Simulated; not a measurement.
# GaN (honeycomb multilayer): the gap up the ladder of methods

Wanted: a ladder of band gaps for GaN (honeycomb multilayer), from density functionals to G0W0.

Main program and level: unnamed code; density functionals, hybrids and G0W0, plane waves, PAW.

This is a report of a sequence of runs, with most program output left out.

## (1) The structure

The cell holds 6 atoms: 3 Ga and 3 N. Its edges and angles: a = 3.278 Å, b = 3.278 Å, c = 32.900 Å, α = 90.0°, β = 90.0°, γ = 120.0°. Regions: layer 1 (GaN-hc), 2 atoms (1 Ga and 1 N); layer 2 (GaN-hc), 2 atoms (1 Ga and 1 N); layer 3 (GaN-hc), 2 atoms (1 Ga and 1 N). Vacuum lies along c.

The structure was relaxed with PBE-D3(BJ). The runs that relaxed it are not among those shown. The Coulomb interaction is cut off across the vacuum.

The logs state that the PAW files were generated under PBE.

## (2) PBE on the 6×6×1 mesh

Levels along a band path and on the mesh show where this functional puts the band edges.

This step: DFT, PBE, plane waves, PAW; PAW set soft_1.

Input file input.yaml:

```yaml
crystal:
  lattice:
    - [3.2778388003, 0.0, 0.0]
    - [-1.6389194002, 2.8386916706, 0.0]
    - [0.0, 0.0, 32.9]
  atoms:
    - { symbol: Ga, position: [0.3333333333, 0.6666666667, 0.4276358944] }
    - { symbol: "N", position: [0.6666666667, 0.3333333333, 0.4261069584] }
    - { symbol: Ga, position: [0.6666666667, 0.3333333333, 0.5] }
    - { symbol: "N", position: [0.3333333333, 0.6666666667, 0.5] }
    - { symbol: Ga, position: [0.3333333333, 0.6666666667, 0.5723641056] }
    - { symbol: "N", position: [0.6666666667, 0.3333333333, 0.5738930416] }
  periodic: [true, true, false]
kpoints:
  mp_grid: { grid: [6, 6, 1] }
  band_path:
    path:
      - [0, 0, 0]
      - [0.5, 0, 0]
      - [0.3333333333333, 0.3333333333333, 0]
      - [0, 0, 0]
    npoints: 10
hamiltonian:
  xc: pbe
  pseudopotentials: { kind: paw, paw: { folder: soft_1 } }
scf:
  occupations: { method: fermi_dirac, width: 0.02 }
  n_extra_bands: 6
output:
  eigenvalues: true
  write_density: true
  write_potential: true
  elf: true
  volumetric_format: npy
```

Command:

```bash
> dft run input.yaml --threads 4 --pin off --max-ram 17510MiB --backend cpu --events-out ev --progress --plain --runs-dir out
```

Elapsed: 5.2 s, on 4 threads of Arm Neoverse V2, shared host; peak memory 0.61 GiB.

Numbers from this step:

```
filled bands                    : 27
gap                             : 1.898 eV
valence top at                  : k = (0.133, 0.133, 0.000)
conduction bottom at            : Γ
least direct gap                : 2.333 eV
cell height                     : 32.9 Å
thickness between outer atoms   : 4.862 Å
ionisation potential (top face) : 5.248 eV
electron affinity (top face)    : 3.350 eV
```

Over mesh and path the gap is 1.898 eV, from k = (0.133, 0.133, 0.000) to k = Γ. The least direct gap found is 2.333 eV, at k = Γ. On the 6×6×1 mesh alone the same run gives 1.913 eV, so that mesh misses an edge of PBE: 1.913 − 1.898 = +0.015 eV. The program's warnings for this run: xc potential rough in thin density.

## (3) PBE+SOC on the 6×6×1 mesh

This run has two-component orbitals with spin-orbit coupling.

This step: DFT, PBE with spin-orbit coupling, plane waves, PAW; PAW set soft_1.

input.yaml, the sections that differ from step 2:

```yaml
kpoints:
  mp_grid: { grid: [6, 6, 1] }
  band_path:
    path:
      - [0.0, 0.0, 0.0]
      - [0.5, 0.0, 0.0]
      - [0.3333333333, 0.3333333333, 0.0]
      - [0.1333333333, 0.1333333333, 0.0]
    npoints: 1
hamiltonian:
  xc: pbe
  pseudopotentials: { kind: paw_fr, paw: { folder: soft_1 } }
scf:
  occupations: { method: fixed }
  n_extra_bands: 12
magnetization:
  noncollinear: true
  spin_orbit: true
# crystal, output: as in step 2
```

The job ended after 25 s (4 threads; peak memory 1.8 GiB).

This step gave:

```yaml
gap: 1.897 eV
valence_top_at: k = (0.133, 0.133, 0.000)
conduction_bottom_at: Γ
least_direct_gap: 2.330 eV
cell_height: 32.9 Å
thickness_between_outer_atoms: 4.862 Å
ionisation_potential_top_face: 5.246 eV
electron_affinity_top_face: 3.350 eV
```

Over mesh and listed points the gap is 1.897 eV, from k = (0.133, 0.133, 0.000) to k = Γ. The least direct gap found is 2.330 eV, at k = Γ. On the 6×6×1 mesh alone the same run gives 1.913 eV, so that mesh misses an edge of PBE+SOC: 1.913 − 1.897 = +0.016 eV. PBE+SOC against PBE: 1.897 − 1.898 = −0.001 eV, with the same mesh, set of files (read in its fully relativistic form for the spin-orbit run) and cutoff, and both edges at the same k points. The spin-orbit run sees mesh and listed points alone, so its gap is an upper bound: the coupling can move an edge off these points, the more so as this crystal has no centre of inversion, and the change over the zone, its sign included where it is small, is not known. The program's warnings for this run: xc potential rough in thin density.

## (4) HSE06 on the 6×6×1 mesh

HSE06 mixes in a quarter of exact exchange at short range.

This step: DFT, HSE06, plane waves, PAW; PAW set soft_1.

Changes to input.yaml since step 3:

```diff
@@ -23,15 +23,8 @@
 hamiltonian:
-  xc: pbe
-  pseudopotentials: { kind: paw_fr, paw: { folder: soft_1 } }
+  xc: hse06
+  pseudopotentials: { kind: paw, paw: { folder: soft_1 } }
 scf:
   occupations: { method: fixed }
-  n_extra_bands: 12
-magnetization:
-  noncollinear: true
-  spin_orbit: true
+  n_extra_bands: 6
 output:
   eigenvalues: true
-  write_density: true
-  write_potential: true
-  elf: true
-  volumetric_format: npy
```

It took 63 s on 4 threads; peak memory 3.9 GiB.

Numbers from this step:

```yaml
gap: 3.129 eV
valence_top_at: k = (0.133, 0.133, 0.000)
conduction_bottom_at: Γ
least_direct_gap: 3.566 eV
ionisation_potential_top_face: 5.905 eV
electron_affinity_top_face: 2.776 eV
exact_exchange_fraction: 0.25
```

Over mesh and listed points the gap is 3.129 eV, from k = (0.133, 0.133, 0.000) to k = Γ. The least direct gap found is 3.566 eV, at k = Γ. On the 6×6×1 mesh alone the same run gives 3.158 eV, so that mesh misses an edge of HSE06: 3.158 − 3.129 = +0.029 eV. HSE06 against PBE: 3.129 − 1.898 = +1.231 eV, with the same mesh, files and cutoff, and both edges at the same k points.

## (5) G0W0@PBE, 6×6×1 mesh, 364 empty bands, screening to 65 eV, PAW set soft_1 files

G0W0 replaces the xc potential by a self-energy built once from the orbitals of the start. Levels are corrected in the window of bands that the input names, at points of the mesh.

This step: G0W0 on PBE, plane waves, PAW; PAW set soft_1.

Changes to input.yaml since step 4:

```diff
@@ -15,11 +15,4 @@
   mp_grid: { grid: [6, 6, 1] }
-  band_path:
-    path:
-      - [0.0, 0.0, 0.0]
-      - [0.5, 0.0, 0.0]
-      - [0.3333333333, 0.3333333333, 0.0]
-      - [0.1333333333, 0.1333333333, 0.0]
-    npoints: 1
 hamiltonian:
-  xc: hse06
+  xc: pbe
   pseudopotentials: { kind: paw, paw: { folder: soft_1 } }
@@ -27,4 +20,8 @@
   occupations: { method: fixed }
-  n_extra_bands: 6
-output:
-  eigenvalues: true
+  convergence: { dr2_threshold: 1.0e-10 }
+gw:
+  n_empty_bands: 364
+  ecut_chi: 65.0
+  qp_bands: [v2, c2]
+  qp_kpoints: band_edges
+  screening: { model: contour_deformation }
```

The job ended after 2.4 min (4 threads; peak memory 3.4 GiB; 9 min of CPU time).

This step gave:

| Quantity | Value |
| --- | --- |
| bands summed | 391 |
| plane waves in the screening matrix | 367 |
| G0W0 gap over the corrected points | 3.265 eV |
| k of the valence top | 0.1667, 0.1667, 0 |
| k of the conduction bottom | 0, 0, 0 |
| starting gap on the mesh | 1.913 eV |
| Z at the valence top | 0.7520 |
| Z at the conduction bottom | 0.8030 |
| least direct G0W0 gap over the corrected points | 3.781 eV |

Over all 7 irreducible mesh points the G0W0 gap is 3.265 eV, from k = (0.167, 0.167, 0.000) to k = Γ. The PBE gap of this run on the mesh is 1.913 eV. The two states that bound the G0W0 gap lie that far apart at the start, so the correction of the gap is 3.265 − 1.913 = +1.352 eV.

## (6) Gap and time by level

Each gap is the least one over the points named; times are wall times on shared hosts, not benchmarks. A G0W0 time includes the run's own self-consistent start. Runs with listed points see these and the mesh alone, so an edge that moves elsewhere is missed. Rows marked * are further runs, not shown as steps, whose inputs differ from the G0W0 step on the same start in the columns given; solver thresholds can differ too.

```
    level   mesh       files, cutoff  bands summed, screening                         points  gap (eV)            valence top  conduction bottom  least direct gap (eV)     time
      PBE  6×6×1  soft_1 PAW, 420 eV                        -                  mesh and path     1.898  (0.133, 0.133, 0.000)                  Γ                  2.333    5.2 s
  PBE+SOC  6×6×1  soft_1 PAW, 420 eV                        -         mesh and listed points     1.897  (0.133, 0.133, 0.000)                  Γ                  2.330     25 s
    HSE06  6×6×1  soft_1 PAW, 420 eV                        -         mesh and listed points     3.129  (0.133, 0.133, 0.000)                  Γ                  3.566     63 s
G0W0@PBE*  6×6×1  soft_1 PAW, 420 eV               177, 36 eV  all 7 irreducible mesh points     3.139  (0.167, 0.167, 0.000)                  Γ                  3.664     33 s
 G0W0@PBE  6×6×1  soft_1 PAW, 420 eV               391, 65 eV  all 7 irreducible mesh points     3.265  (0.167, 0.167, 0.000)                  Γ                  3.781  2.4 min
```

## (7) Summary of results

```yaml
pbe_over_mesh_and_path: 1.898 eV
pbe_soc_over_mesh_and_listed_points: 1.897 eV
hse06_over_mesh_and_listed_points: 3.129 eV
g0w0_pbe_391_bands_6x6x1_over_all_7_irreducible_mesh_points: 3.265 eV
known_limits: finite bands, screening cutoff and k mesh; no spin-orbit coupling in G0W0; d shells not analysed; screening cutoff under 40 eV in some runs
```

What this shows: The rows run from 1.897 eV (PBE+SOC) to 3.265 eV (G0W0@PBE (391 bands, 6×6×1)). They differ in bands and screening cutoff of G0W0 and the points over which the gap was sought as well as in level, so only pairs that share these are like for like. PBE+SOC against PBE: 1.897 − 1.898 = −0.001 eV, with the same mesh, set of files (read in its fully relativistic form for the spin-orbit run) and cutoff, and both edges at the same k points. The spin-orbit run sees mesh and listed points alone, so its gap is an upper bound: the coupling can move an edge off these points, the more so as this crystal has no centre of inversion, and the change over the zone, its sign included where it is small, is not known. HSE06 against PBE: 3.129 − 1.898 = +1.231 eV, with the same mesh, files and cutoff, and both edges at the same k points. G0W0@PBE (391 bands, 6×6×1) moves the gap of its own start on the mesh by 3.265 − 1.913 = +1.352 eV, between the same two levels. Over mesh and path, PBE puts the valence top at k = (0.133, 0.133, 0.000), where no G0W0 correction was computed. The G0W0 gap over the whole zone is therefore not known from this run; at its settings it can only be equal to or under the 3.265 eV found, and no correction is carried over from another point. For the start itself the gap is 1.898 eV over mesh and path and 1.913 eV on the mesh of the G0W0 run. What spin-orbit coupling does to the G0W0 levels was not computed, so no sum with the G0W0 gap is formed. For G0W0@PBE: from 177 bands and 36 eV to 391 bands and 65 eV the gap moves by 3.265 − 3.139 = +0.126 eV; bands and screening cutoff rise together, so their parts are not told apart. Two runs can't test a law of convergence, so the limit is not known. The G0W0 runs are scalar-relativistic. One-shot GW is known to converge slowly in bands for compounds with shallow d shells. The cell holds Ga; the filling of the d shell and its place against the gap were not analysed here. No pair of G0W0 runs that differ in the mesh alone is shown (6×6×1 is a supercell whose nearest images lie 20 Å apart), so the error from the mesh is not known here. G0W0 is shown with one set of atomic data (soft_1 PAW), so the error from the files is not known here. A screening cutoff under 40 eV is crude: G0W0@PBE with 177 bands at 36 eV.

[Paths, hosts, dates, memory and timing lines, banners, echoed tables and standing remarks are left out of the program output.]

[Logs are printed without paths, hosts, clocks, repeated set-up lines and the standing remarks that a program may print on its own settings, such as how far it seeks lower states.]

[Runs of the session that timed out or met a known fault of the program may be left out.]

[Cells called generated may have been cut or substituted from an entry of the Crystallography Open Database or the Materials Project.]

[Hosts, paths, dates, database ids (printed as entryN), source tags and the programs' standing remarks are cut or masked in the printed files.]
